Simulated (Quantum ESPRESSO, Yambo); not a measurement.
MoSeS (2H monolayer (Janus)), treated twice.

The cell holds 3 atoms: 1 Mo, 1 S and 1 Se. Cell: a = 3.252 Å, b = 3.252 Å, c = 16.000 Å, α = 90.0°, β = 90.0°, γ = 120.0°. It derives from  ([{'formula': 'MoS2', 'spacegroup': 194, 'source': 'prototype of the bulk crystal'}, {'formula': 'MoSe2', 'spacegroup': 194, 'source': 'prototype of the bulk crystal'}]). Vacuum lies along c.

```xyz
3
Lattice="3.2521 0.0000 0.0000 -1.6260 2.8164 0.0000 0.0000 0.0000 16.0000" Properties=species:S:1:pos:R:3
Mo    0.0000    1.8776    8.0591
S     1.6260    0.9388    9.5870
Se    1.6260    0.9388    6.3539
```

The structure was relaxed with PBE. The runs that relaxed it are not among those shown.

The first (Yambo, G0W0 on PBE, norm-conserving files, 6×6×1 mesh, 76 bands, screening to 95.2 eV, Godby-Needs plasmon pole) moved the gap on the mesh from 1.56 eV to 2.42 eV.

Question: What gap does the second give (Yambo, evGW on PBE, norm-conserving files, 6×6×1 mesh, 76 bands, screening to 95.2 eV, Godby-Needs plasmon pole, carried to self-consistency)?

2.72 eV, that is +0.30 eV from the first. Updating W too weakens the screening and widens the gap further.

The many-body steps are scalar-relativistic: spin-orbit coupling is not in them.

Wall times in the study that this comes from, which may hold more runs than are used here (PBE, MoSeS, 3 atoms, cutoff 104 Ry), on shared hosts:

| program | run | k-mesh | bands | hardware | runs | wall time |
| --- | --- | --- | --- | --- | --- | --- |
| Quantum ESPRESSO's pw.x | SCF | 12×12×1 | – | 8 MPI ranks of Arm Neoverse V2 | 1 | 27 s |
| Quantum ESPRESSO's pw.x | states at fixed density | 6×6×1 | 76 | 8 MPI ranks of Arm Neoverse V2 | 1 | 12 s |

Each time is that of one step. Some steps read the files of earlier runs, which need not all be listed here.

[Paths, hosts, dates, memory and timing lines, banners, echoed tables and standing remarks are left out of the program output.]

[Logs are printed without paths, hosts, clocks, repeated set-up lines and the standing remarks that a program may print on its own settings, such as how far it seeks lower states.]

[Runs of the session that timed out or met a known fault of the program may be left out.]

[Hosts, paths, dates, database ids (printed as entryN), source tags and the programs' standing remarks are cut or masked in the printed files.]

[This study's Quantum ESPRESSO runs used version 7.5.]
